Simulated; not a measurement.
# SnTeSe monolayer, Janus: phonon inputs changed, part 2 of 2

Aim: a phonon run on SnTeSe monolayer, Janus at the usual settings, then tests of other inputs against it.

DFT PBE, scalar-relativistic, plane waves, PAW.

So far, highest frequency on the path or at a solved wavevector (cm⁻¹): step 3 (the dispersion) 207.

## Step 6: Test: first element's mass doubled

The change under test: first element's mass doubled. Force constants stay, and frequencies scale with the masses. Against the base run the input also has a 2×2×1 q mesh.

input.yaml reads:

```yaml
crystal:
  lattice:
    - [3.9915335516, 0.0, 0.0]
    - [-1.9957667758, 3.4567694557, 0.0]
    - [0.0, 0.0, 30.0]
  atoms:
    - { symbol: Sn, position: [0.0, 0.0, 0.3353097512] }
    - { symbol: Se, position: [0.3333333333, 0.6666666667, 0.3873582613] }
    - { symbol: Te, position: [0.6666666667, 0.3333333333, 0.2739986541] }
  periodic: [true, true, false]
kpoints:
  mp_grid: { grid: [12, 12, 1] }
hamiltonian:
  xc: pbe
scf:
  occupations: { method: methfessel_paxton, width: 0.15 }
output:
  eigenvalues: true
phonons:
  method: dfpt
  qmesh: [2, 2, 1]
  temperatures: { t_max: 1000, t_step: 50 }
  qpath:
    path:
      - [0.0, 0.0, 0.0]
      - [0.5, 0.0, 0.0]
      - [0.33333333, 0.33333333, 0.0]
      - [0.0, 0.0, 0.0]
    npoints: 10
  masses: [{ species: Sn, mass: 237.42 }]
```

The run is started by

```
dft run input.yaml --threads 8 --pin off --max-ram 14336MiB --backend cpu --events-out ev --progress --plain --runs-dir out
```

Numbers of over 12 decimals in the logs are rounded to 6 here.

What it wrote:

```text
Engine: dft, aarch64-unknown-linux-gnu
Pseudopotentials: kind: paw
Pseudopotential: Sn, paw, valence charge 14, recommended cutoff 420 eV (normal), Sn.paw
Pseudopotential: Se, paw, valence charge 16, recommended cutoff 420 eV (normal), Se.paw
Pseudopotential: Te, paw, valence charge 16, recommended cutoff 420 eV (normal), Te.paw
Functional definition: PBE
  parameter kappa = 0.804
  parameter beta = 0.066725
  exchange = pbe_x(kappa = kappa, mu = beta*pi^2/3)
  correlation = pbe_c(beta = beta)
Crystal: 3 atoms, lattice volume = 413.934 Å³
Basis set: ecut = 420 eV, 8177 PW (Γ), exchange–correlation on 54×54×432 points (8 copies of the dense FFT grid, shifted against one another)
Bands: 28, of which v1, the nominal top of the filled ones, is band 23 counted from 1 (22 counted from 0)
Symmetry: 6 space group operations
k-points: 19 of 144 (time reversal used)
Non-local potential: Sn, projectors of the file, l = 0: 2, l = 1: 2, l = 2: 2, l = 3: 2
Non-local potential: Se, projectors of the file, l = 0: 2, l = 1: 2, l = 2: 3, l = 3: 1
Non-local potential: Te, projectors of the file, l = 0: 2, l = 1: 2, l = 2: 2, l = 3: 2
PAW form: soft (Blöchl's): semilocal exchange-correlation on the pseudo side does not see the compensation charge
PAW one-centre angular grid: Sn, 590 points (default); XC on 64 Gauss nodes
PAW one-centre angular grid: Se, 590 points (default); XC on 64 Gauss nodes
PAW one-centre angular grid: Te, 590 points (default); XC on 64 Gauss nodes
Initial density: superposition of atomic densities (neutral atoms: chi_scale 0, normalization atom), corrected by the library's trained network
Initial wavefunctions: pseudopotential atomic-orbital guess
Functional: x = pbe(κ = 0.804, μ = 0.219515), c = pbe(β = 0.066725)
SCF iter   1: F=—  HF=-18473.785013 eV  |F-HF|=—  |Δ(HF+E_count)|=         —  Δρ=1.88e-3  dr2=1.67e-1  ethr=1.77e-3  ⟨swp⟩=14.9  Hψ=3677  notcnv=0
preconditioner: auto → LDOS  [metal: Δε(μ)=0.030 eV  Ē_g=8.811 eV  σ=0.150 eV  W_gap=0.17  n_scr=48 (ndim 8)  ℏωp=7.3 eV  f_vac=0.757  D(μ)=1.21/eV (n_scr^D=6)  β→1.0]
SCF iter   2: F=—  HF=-18473.778022 eV  |F-HF|=—  |Δ(HF+E_count)|=   6.99e-3  S|Δr|=    0.00e0  Δρ=1.05e-3  dr2=3.79e-2  ethr=3.63e-4  ⟨swp⟩=2.1  Hψ=814  notcnv=0  defer=11
SCF iter   3: F=—  HF=-18473.773400 eV  |F-HF|=—  |Δ(HF+E_count)|=   4.62e-3  S|Δr|=    0.00e0  Δρ=3.08e-4  dr2=1.16e-3  ethr=8.24e-5  ⟨swp⟩=2.7  Hψ=823  notcnv=0  defer=11
SCF iter   4: F=—  HF=-18473.773301 eV  |F-HF|=—  |Δ(HF+E_count)|=   9.99e-5  S|Δr|=    0.00e0  Δρ=5.59e-5  dr2=2.18e-5  ethr=2.52e-6  ⟨swp⟩=2.7  Hψ=813  notcnv=0  defer=11
SCF iter   5: F=—  HF=-18473.773310 eV  |F-HF|=—  |Δ(HF+E_count)|=   9.57e-6  S|Δr|=    0.00e0  Δρ=1.74e-5  dr2=1.58e-6  ethr=4.75e-8  ⟨swp⟩=3.1  Hψ=973  notcnv=0  defer=11
SCF iter   6: F=—  HF=-18473.773354 eV  |F-HF|=—  |Δ(HF+E_count)|=   4.36e-5  S|Δr|=    0.00e0  Δρ=6.43e-6  dr2=4.37e-7  ethr=3.44e-9  ⟨swp⟩=3.1  Hψ=998  notcnv=0  defer=10
SCF iter   7: F=—  HF=-18473.773354 eV  |F-HF|=—  |Δ(HF+E_count)|=   1.65e-7  S|Δr|=    0.00e0  Δρ=2.41e-6  dr2=6.61e-8  ethr=9.49e-10  ⟨swp⟩=3.3  Hψ=926  notcnv=0  defer=10
SCF iter   8: F=—  HF=-18473.773354 eV  |F-HF|=—  |Δ(HF+E_count)|=   1.58e-8  S|Δr|=    0.00e0  Δρ=9.29e-7  dr2=6.60e-9  ethr=1.44e-10  ⟨swp⟩=2.7  Hψ=797  notcnv=0  defer=10
SCF iter   9: F=—  HF=-18473.773354 eV  |F-HF|=—  |Δ(HF+E_count)|=   5.27e-9  S|Δr|=    0.00e0  Δρ=2.08e-7  dr2=3.19e-10  ethr=1.43e-11  ⟨swp⟩=3.1  Hψ=954  notcnv=0  defer=10
SCF iter  10: F=—  HF=-18473.773354 eV  |F-HF|=—  |Δ(HF+E_count)|=   1.24e-9  S|Δr|=    0.00e0  Δρ=5.72e-8  dr2=1.63e-11  ethr=1.00e-12  ⟨swp⟩=3.2  Hψ=1106  notcnv=0  defer=10
SCF iter  11: F=-18473.773354 eV  HF=-18473.773354 eV  |F-HF|=1.09e-11  |Δ(HF+E_count)|=  2.51e-10  S|Δr|=    0.00e0  Δρ=1.74e-8  dr2=1.30e-12  ethr=1.00e-12  ⟨swp⟩=17.0  Hψ=3391  notcnv=0
SCF 1 converged in 11 iterations: F = -18473.773354 eV  dr2 = 1.30e-12
[...]
phonons: the bands overlap, so this run is a metal and interpolates without the dipole-dipole term. If the crystal is really an insulator or semiconductor, its LO-TO splitting is missing
NSCF: frozen V_eff on 19 k-points
WARN: eigensolver did not converge in 10 slots of this pass, the one above among them; of largest residual over every band (k=16): 1 band(s) unlocked (lowest unlocked band 27, counted from 0; max residual 4.63e-3 eV among the unlocked bands, 4.63e-3 eV over every band); of lowest unlocked band (k=0): band 27
NSCF: frozen V_eff on 43 k-points
DFPT response loops at q = (0, 0, 0) (fractional): preconditioner auto → none (partly filled bands, converged f_vac=0.758); β = 0.50; Broyden in place of MSR1
NSCF: frozen V_eff on 86 k-points
DFPT response loops at q = (0, -0.5, 0) (fractional): mixed as the last ones told, above
```

The job ended after 69 s (8 threads of Arm Neoverse V2, shared host; peak memory 2.3 GiB).

The run was cut off at the time limit after its SCF cycle had converged; no result of it is taken.

The program's message: “Warning: RAYON”

## Step 7: Summary of results

| Quantity | Value |
| --- | --- |
| highest optical mode at the zone centre (no LO-TO term), base | 207 cm⁻¹ |
| lowest optical zone-centre mode, base | 76.9 cm⁻¹ |

In words: With Anderson mixing at beta 1.5 the run was refused at the start: mixing far too strong. With a typed displacement of 0.0005 Å the run was stopped at its time limit after 100 s, which says nothing on the setting. With first element's mass doubled the run was stopped at its time limit after 69 s, which says nothing on the setting. With no gap, or one that is small against the smearing, the frequencies hang on the k mesh and the smearing, most of all near Kohn anomalies. In a sheet or slab the interpolated bending branch near Γ is rough, since the rotational sum rule isn't imposed. A semilocal functional can close a gap that the real compound would have, so the metallic treatment may be an artefact of the level. Spin-orbit coupling is left out, which can matter for the heavy elements here. A phonon run warned that its eigensolver left some bands unconverged in a pass. The starting cell was built on a prototype and not taken from a measurement. These are harmonic frequencies at zero temperature: anharmonic shifts, linewidths and thermal expansion are left out.

[Logs are printed without paths, hosts, clocks, repeated set-up lines and the standing remarks that a program may print on its own settings, such as how far it seeks lower states.]

[Hosts, paths, dates, database ids (printed as entryN), source tags and the programs' standing remarks are cut or masked in the printed files.]
